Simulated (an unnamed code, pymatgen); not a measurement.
**Powder pattern of GeW3**

Space group P6_3/mmc (no. 194), a = 5.5786 Å, c = 4.6813 Å.

```csv
site,atom,x,y,z
6h,W,0.1633,0.3267,1/4
2d,Ge,2/3,1/3,1/4
```

The structure is made up (other elements in a known structure type) and was relaxed with DFT (PBE) in that symmetry; it need not be stable.

Q: Which lines appear with neutrons of λ = 2.0775 Å between 10° and 80°, and how strong are they (lines of intensity 0.5 or more; no thermal factor)?

| 2θ (°) | d (Å) | I | hkl |
| --- | --- | --- | --- |
| 24.832 | 4.8312 | 1.0 | 100 |
| 35.995 | 3.3619 | 5.5 | 101 |
| 43.728 | 2.7893 | 2.3 | 110 |
| 50.937 | 2.4156 | 20.5 | 200 |
| 52.691 | 2.3407 | 25.9 | 002 |
| 57.880 | 2.1467 | 100.0 | 201 |
| 69.341 | 1.8260 | 1.1 | 210 |
| 70.808 | 1.7930 | 2.2 | 112 |
| 75.266 | 1.7012 | 2.2 | 211 |
| 76.333 | 1.6810 | 22.8 | 202 |

The strongest lines are 201 at 57.88°, 002 at 52.69° and 202 at 76.33°. Calculated with pymatgen: kinematic powder neutron diffraction, constant wavelength, bound coherent scattering lengths of natural elements, Lorentz factor 1/(sin² θ cos θ), nuclear scattering alone.

Intensity goes as |F|² × multiplicity × Lorentz factor, with F = Σ b exp(−B s²) × Σ exp 2πi(hx + ky + lz) over the elements, s = sin θ/λ (b in fm):

| hkl | s (Å⁻¹) | W: b·T × phase sum | Ge: b·T × phase sum | abs F | m | L | I |
| --- | --- | --- | --- | --- | --- | --- | --- |
| 201 | 0.233 | 4.86 × (-5.19) | 8.19 × (-1.73) | 39.4 | 12 | 4.9 | 100.0 |
| 202 | 0.297 | 4.86 × (2.99) | 8.19 × (1.00) | 22.7 | 12 | 3.3 | 22.7 |
| 101 | 0.149 | 4.86 × (-1.65) | 8.19 × (1.73) | 6.2 | 12 | 11.0 | 5.5 |

For 201, |F| is 87 % of what all atoms in phase would give; for 101 it is 14 %.

Run times and hardware (GeW3), all on 4 threads of AMD EPYC 7B13 (Zen 3), shared host:

| program | run | level | atoms | k-mesh | cutoff | wall time |
| --- | --- | --- | --- | --- | --- | --- |
| pymatgen | neutron powder pattern | – | – | – | – | 1.4 s |
| unnamed code | cell relaxation | PBE | 8 | 5×5×6 | 420 eV | 14 s |

[Logs are printed without paths, hosts, clocks, repeated set-up lines and the standing remarks that a program may print on its own settings, such as how far it seeks lower states.]

[A formula made up here can match a known compound.]
